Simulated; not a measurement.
## Starting-point dependence of the GW gap of MoS2 (P6_3/mmc)

Aim: G0W0 for MoS2 (P6_3/mmc) on several starting functionals, at one mesh, band count and screening cutoff.

Program: an electronic-structure code. Level of theory: G0W0 on several functionals, plane waves, PAW. Results are calculated unless marked as measured.

The database entry behind the starting cell differs from later determinations by our own check (about 0.3 % long), so it need not match the best structure at ambient conditions.

**1. The structure**

The structure is hexagonal, space group P6_3/mmc (No. 194). The conventional cell has a = 3.169 Å, b = 3.169 Å, c = 12.324 Å, α = 90.00°, β = 90.00°, γ = 120.00°. Nearest to Mo lie 6 S at 2.41 Å. Nearest to S lie 3 Mo at 2.41 Å. Farther neighbours and most contacts between anions are not listed.

The cell and positions come from the Crystallography Open Database and are kept as given unless a step says otherwise.

**2. G0W0 on PBE**

G0W0 replaces the xc potential by the self-energy, built once from these orbitals. Only a window of levels is corrected, while the sums run over the empty bands that the input names. This step takes hard PAW files.

This step: G0W0 on PBE, plane waves, PAW.

File input.yaml:

```yaml
crystal:
  lattice:
    - [3.169, 0.0, 0.0]
    - [-1.5845, 2.7444345046, 0.0]
    - [0.0, 0.0, 12.324]
  atoms:
    - { symbol: Mo, position: [0.3333333333, 0.6666666667, 0.25] }
    - { symbol: Mo, position: [0.6666666667, 0.3333333333, 0.75] }
    - { symbol: S, position: [0.3333333333, 0.6666666667, 0.623] }
    - { symbol: S, position: [0.6666666667, 0.3333333333, 0.123] }
    - { symbol: S, position: [0.3333333333, 0.6666666667, 0.877] }
    - { symbol: S, position: [0.6666666667, 0.3333333333, 0.377] }
kpoints:
  mp_grid: { grid: [9, 9, 2] }
hamiltonian:
  xc: pbe
  pseudopotentials: { kind: paw, source: dft }
scf:
  occupations: { method: fixed }
gw:
  n_empty_bands: 637
  ecut_chi: 190.0
  qp_bands: [v2, c2]
  qp_kpoints: band_edges
  screening: { model: contour_deformation }
```

Started as:

```sh
> dft run input.yaml --threads 4 --pin off --max-ram 138240MiB --backend cuda --events-out ev --progress --plain --runs-dir out --devices 1 --max-vram 26GiB
```

Numbers of over 12 decimals in the logs are rounded to 6 here.

The log of the run:

```text
GPUs: using 1 of 1 available (devices: 1).
Engine: dft, x86_64-unknown-linux-gnu
Pseudopotentials: kind: paw
Pseudopotential: Mo, paw, valence charge 14, recommended cutoff 500 eV (normal), Mo.paw
Pseudopotential: S, paw, valence charge 6, recommended cutoff 510 eV (normal), S.paw
Functional definition: PBE
  parameter kappa = 0.804
  parameter beta = 0.066725
  exchange = pbe_x(kappa = kappa, mu = beta*pi^2/3)
  correlation = pbe_c(beta = beta)
device memory: the entry about to start is reckoned to put 1.5 GiB on a device that reports 51.4 GiB free (of which the cap on the GPU budget leaves the run 26.0 GiB)
GPU FFT provider: cuFFT
GPU libraries: cuBLAS 13.8.2, cuFFT 12.4.0, cuSOLVER 12.3.4
Crystal: 6 atoms, lattice volume = 107.183 Å³
Basis set: ecut = 510 eV, 2787 PW (Γ)
Bands: 32, of which v1, the nominal top of the filled ones, is band 26 counted from 1 (25 counted from 0)
Symmetry: 24 space group operations
Space group: P63/mmc (ITA 194), of the structure as read, at distance tolerance 4.8e-5 Å
k-points: 24 of 162
Non-local potential: Mo, projectors of the file, l = 0: 3, l = 1: 3, l = 2: 2, l = 3: 2
Non-local potential: S, projectors of the file, l = 0: 2, l = 1: 2, l = 2: 2
PAW form: soft (Blöchl's): semilocal exchange-correlation on the pseudo side does not see the compensation charge
PAW one-centre angular grid: Mo, 590 points (default); XC on 64 Gauss nodes
PAW one-centre angular grid: S, 110 points (default); XC on 64 Gauss nodes
Initial density: superposition of atomic densities (chi_scale 0.1, normalization cell, long waves kept (reshape's long-wave potential 0.07 eV rms))
Initial wavefunctions: pseudopotential atomic-orbital guess
GPU buffer pool allocated for 78732 grid points (all kernels)
GPU transforms: local potential and band sums: pruned to the plane-wave sphere, on 25×25×96
Functional: x = pbe(κ = 0.804, μ = 0.219515), c = pbe(β = 0.066725)
SCF iter   1: F=—  HF=-13528.514632 eV  |F-HF|=—  |Δ(HF+E_count)|=         —  Δρ=6.04e-2  dr2=4.65e0  ethr=3.10e-3  ⟨swp⟩=4.7  Hψ=3125  notcnv=0  defer=60
preconditioner: auto → Resta (q_TF=auto, 2.418 Å⁻¹)  ε∞=8.0  [insulator: Δε(μ)=0.841 eV  Ē_g=8.135 eV  n_scr=26 (ndim 8)  ℏωp=21.5 eV  f_vac=0.002  ε∞_Penn≈8.0]
SCF iter   2: F=—  HF=-13527.425368 eV  |F-HF|=—  |Δ(HF+E_count)|=    1.09e0  Δρ=2.69e-2  dr2=1.85e0  ethr=3.10e-3  ⟨swp⟩=3.4  Hψ=1690  notcnv=0  defer=71
SCF iter   3: F=—  HF=-13527.132223 eV  |F-HF|=—  |Δ(HF+E_count)|=   2.93e-1  Δρ=1.55e-2  dr2=3.48e-1  ethr=3.10e-3  ⟨swp⟩=2.2  Hψ=1042  notcnv=0  defer=70
SCF iter   4: F=—  HF=-13527.054424 eV  |F-HF|=—  |Δ(HF+E_count)|=   7.78e-2  Δρ=2.94e-3  dr2=1.41e-2  ethr=6.70e-4  ⟨swp⟩=2.4  Hψ=1356  notcnv=0  defer=88
SCF iter   5: F=—  HF=-13527.057046 eV  |F-HF|=—  |Δ(HF+E_count)|=   2.62e-3  Δρ=6.52e-4  dr2=6.58e-4  ethr=2.72e-5  ⟨swp⟩=2.0  Hψ=1168  notcnv=0  defer=94
SCF iter   6: F=—  HF=-13527.057867 eV  |F-HF|=—  |Δ(HF+E_count)|=   8.20e-4  Δρ=1.67e-4  dr2=3.02e-5  ethr=1.27e-6  ⟨swp⟩=2.0  Hψ=1212  notcnv=0  defer=94
SCF iter   7: F=—  HF=-13527.057937 eV  |F-HF|=—  |Δ(HF+E_count)|=   7.02e-5  Δρ=3.81e-5  dr2=1.42e-6  ethr=5.81e-8  ⟨swp⟩=2.0  Hψ=1193  notcnv=0  defer=78
SCF iter   8: F=—  HF=-13527.057943 eV  |F-HF|=—  |Δ(HF+E_count)|=   5.69e-6  Δρ=1.03e-5  dr2=1.07e-7  ethr=2.73e-9  ⟨swp⟩=2.2  Hψ=1206  notcnv=0  defer=78
SCF iter   9: F=-13527.057943 eV  HF=-13527.057943 eV  |F-HF|=2.33e-9  |Δ(HF+E_count)|=   2.15e-7  Δρ=1.57e-6  dr2=3.19e-9  ethr=1.92e-10  ⟨swp⟩=7.0  Hψ=3138  notcnv=0
SCF 1 converged in 9 iterations: F = -13527.057943 eV  dr2 = 3.19e-9
  greatest PAW one-centre occupation: 0.984 electrons in one spin orbital (limit 2), on the Mo atom at site 1 (counted from 0), in its partial waves of l = 0
device memory: the entry about to start is reckoned to put 1.5 GiB (of the 1.7 GiB reckoned in all, the device holds 0.2 GiB already) on a device that reports 51.2 GiB free (of which the cap on the GPU budget leaves the run 25.8 GiB)
NSCF: frozen V_eff on 24 k-points, pencils in batches of 32, up to order 128
the band table was solved once the SCF had ended and its energy, with any forces and stress, was formed, with the checks that follow a solve (3164 applications of the Hamiltonian). They found nothing against the state; the energy, forces and stress were not computed again (output.eigenvalues in the input reference)
device memory: the entry about to start is reckoned to put 8.0 GiB on a device that reports 51.2 GiB free (of which the cap on the GPU budget leaves the run 26.0 GiB)
NSCF: frozen V_eff on 24 k-points
G₀W₀ screening: q 1/24
[... further progress lines ...]
device memory: the entry about to start is reckoned to put 0.6 GiB on a device that reports 29.0 GiB free (of which the cap on the GPU budget leaves the run 26.0 GiB)
NSCF: frozen V_eff on 1 k-points
device memory: the entry about to start is reckoned to put 0.6 GiB on a device that reports 29.0 GiB free (of which the cap on the GPU budget leaves the run 26.0 GiB)
NSCF: frozen V_eff on 1 k-points
SCF converged after 9 iterations
Free energy (F): -13527.057943 eV
Harris-Foulkes:  -13527.057943 eV  (|F-HF|=2.33e-9)
Internal energy: -13527.057943 eV  (E = F + TS)
E sigma→0 (E₀):  -13527.057943 eV
Fermi energy:    10.932668 eV
--- Per-component energies (eV) ---
  E_band       = -310.599392
  E_kinetic    = 1533.151802
  E_local      = -4421.737376  (includes V_loc(G=0)·N_el)
  E_nonlocal   = 674.481900
  E_hartree    = 1502.603012
  E_xc         = -1014.498378
  E_vxc        = -927.573202  (∫ρ·V_xc dr)
  E_paw        = -8539.843040  (= ΣΔE_a)
  E_vpaw       = -174.130161  (= ΣTr[D̂ρ^β])
  E_aug_tail   = 0.000583  (compensation charges beyond the density's cutoff)
  E_ewald      = -3261.216446
  E_smearing   = -0.000000  (= −TS)
  E_closure    = 0.000000  (closes the sum)
  Σ components = -13527.057943   (vs F -13527.057943, Δ=0.00e0)
--- Band table (eV; the first three rows and the last of 24) ---
  k-point 0: bands = [... 22 lower, 8.8019, 9.7471, 9.7860, 10.9327, 13.0293, 13.0293, 13.0573, 13.0573, ... 2 higher]
  k-point 1: bands = [... 22 lower, 8.7785, 8.7785, 10.6662, 10.6662, 13.0347, 13.0347, 13.0347, 13.0347, ... 2 higher]
  k-point 2: bands = [... 22 lower, 8.9076, 9.7937, 9.9008, 10.5720, 12.8185, 12.8468, 12.9513, 12.9816, ... 2 higher]
  k-point 23: bands = [... 22 lower, 8.0607, 8.0607, 10.2355, 10.2355, 11.9816, 11.9816, 13.2347, 13.2347, ... 2 higher]
--- G₀W₀: contour deformation, 7 samples at zero and on the imaginary axis and 1 off it, 162 q-points, 637 empty bands' worth ---
  eigenvalues of the whole cell's RPA ε∞ on this k-mesh (on a slab, of 1 + 4πα/V) = 6.2015, 14.6362, 14.6362; static W/v taken at q = 0 is 0.087002
  bands read: the sum over 663 bands ends inside a degenerate multiplet in 14 slots, whose members it reads at an even weight; the widest, k=1: bands 661 to 664 (counted from 1) at 3/4 each
  gw.qp_kpoints: band_edges: 17 of 24 stored k-points solved, in 1 pass; an edge of the gap read off the rows below is read off those points alone
    valence top: of the k-points left out ik 11 came nearest to being solved in a further pass, in band 25 (counted from 1, as in the quasiparticle table): it holds the edge there only if its correction is more favourable than any solved in that band by at least 0.917 eV; those differ by 0.396 eV
    conduction bottom: of the k-points left out ik 11 came nearest to being solved in a further pass, in band 27 (counted from 1, as in the quasiparticle table): it holds the edge there only if its correction is more favourable than any solved in that band by at least 0.518 eV; those differ by 0.206 eV
    ik  band        ε_KS         Σx   Σc(E_QP)       V_xc       Z   E_QP_lin       E_QP  E_QP is
     0    25      9.7860   -18.6955     0.8902   -17.5922  0.7286     9.5720     9.5729  root
     0    26     10.9327   -19.7100     0.3187   -19.1875  0.7358    10.7285    10.7289  root
     0    27     13.0293   -13.8096    -4.4773   -18.5214  0.7391    13.2648    13.2638  root
     0    28     13.0293   -13.8096    -4.4773   -18.5214  0.7391    13.2648    13.2638  root
     1    25     10.6662   -19.4107     0.6021   -18.5582  0.7375    10.4151    10.4158  root
     1    26     10.6662   -19.4107     0.6021   -18.5582  0.7375    10.4151    10.4158  root
     1    27     13.0347   -13.7555    -4.4729   -18.4565  0.7388    13.2637    13.2628  root
     1    28     13.0347   -13.7555    -4.4729   -18.4565  0.7388    13.2637    13.2628  root
     2    25      9.9008   -18.6204     1.7580   -16.3254  0.7474     9.3590     9.3638  root
     2    26     10.5720   -19.5406     0.5203   -18.8066  0.7359    10.3577    10.3582  root
     2    27     12.8185   -13.7693    -4.3622   -18.2824  0.7304    12.9698    12.9693  root
     2    28     12.8468   -13.8292    -4.5460   -18.6261  0.7439    13.0988    13.0978  root
     3    25     10.4330   -19.4032     0.7405   -18.4067  0.7369    10.1762    10.1770  root
     3    26     10.4330   -19.4032     0.7405   -18.4067  0.7369    10.1762    10.1770  root
     3    27     12.8475   -13.8422    -4.4961   -18.5592  0.7394    13.0693    13.0683  root
     3    28     12.8475   -13.8422    -4.4961   -18.5592  0.7394    13.0693    13.0683  root
     4    25      9.5878   -19.2716     1.0199   -18.0526  0.7269     9.3880     9.3887  root
     4    26      9.7232   -19.2816     0.9384   -18.1291  0.7302     9.5084     9.5092  root
     4    27     12.1769   -13.5726    -4.2188   -17.9596  0.7409    12.3455    12.3450  root
     4    28     12.5989   -14.3809    -4.2832   -18.8614  0.7308    12.7969    12.7962  root
     6    25      9.1347   -18.5400     1.2113   -17.0889  0.7261     8.8937     8.8950  root
     6    26      9.3910   -19.0234     1.1268   -17.6711  0.7290     9.1645     9.1655  root
     6    27     12.3226   -14.2537    -4.4781   -18.9593  0.7328    12.5510    12.5501  root
     6    28     12.4204   -15.3547    -4.5032   -20.1368  0.7277    12.7007    12.6993  root
[...]
22    25     10.1638   -19.0261     0.2649   -18.6138  0.7376    10.0161    10.0164  root
    22    26     10.3256   -19.4263     0.1876   -19.1057  0.7373    10.1924    10.1926  root
    22    27     11.9803   -16.2204    -4.0593   -20.5517  0.7308    12.2533    12.2523  root
    22    28     11.9803   -16.2204    -4.0593   -20.5517  0.7308    12.2533    12.2523  root
    23    25     10.2355   -19.1782     0.2238   -18.8138  0.7376    10.0946    10.0948  root
    23    26     10.2355   -19.1782     0.2238   -18.8138  0.7376    10.0946    10.0948  root
    23    27     11.9816   -16.2156    -4.0587   -20.5456  0.7309    12.2541    12.2530  root
    23    28     11.9816   -16.2156    -4.0587   -20.5456  0.7309    12.2541    12.2530  root
```

Wall time 1.8 min (1 × NVIDIA H100 80GB HBM3 (shared by 3 runs) with 4 threads of AMD EPYC 7R13 (Zen 3), shared host); peak memory 3.5 GiB.

The column dr2 measures how far the density is from self-consistency, as an energy; F and HF (Harris–Foulkes) agree once it is small.

This step gave:

```
bands summed                                 : 663
RPA ε∞ on this mesh (eigenvalues)            : 6.202, 14.64, 14.64
plane waves in the screening matrix          : 675
q-points in the mesh                         : 162
G0W0 gap on the mesh                         : 1.339 eV
k of the valence top                         : 0, 0, 0
k of the conduction bottom                   : 0.1111, 0.2222, 0
starting gap on the mesh                     : 0.9599 eV
Z at the valence top                         : 0.7358
Z at the conduction bottom                   : 0.7448
least direct G0W0 gap on the computed points : 2.060 eV
```

The gap on the mesh goes from 0.96 eV to 1.34 eV, a correction of +0.38 eV. Between the two edge states, bare exchange in place of the xc potential would open the gap by 4.76 eV, and correlation takes back 4.38 eV.

(Part 1 of 2 ends here.)

[Paths, hosts, dates, memory and timing lines, banners, echoed tables and standing remarks are left out of the program output.]

[Logs are printed without paths, hosts, clocks, repeated set-up lines and the standing remarks that a program may print on its own settings, such as how far it seeks lower states.]

[Runs of the session that timed out or met a known fault of the program may be left out.]

[Cells called generated may have been cut or substituted from an entry of the Crystallography Open Database or the Materials Project.]

[Hosts, paths, dates, database ids (printed as entryN), source tags and the programs' standing remarks are cut or masked in the printed files.]
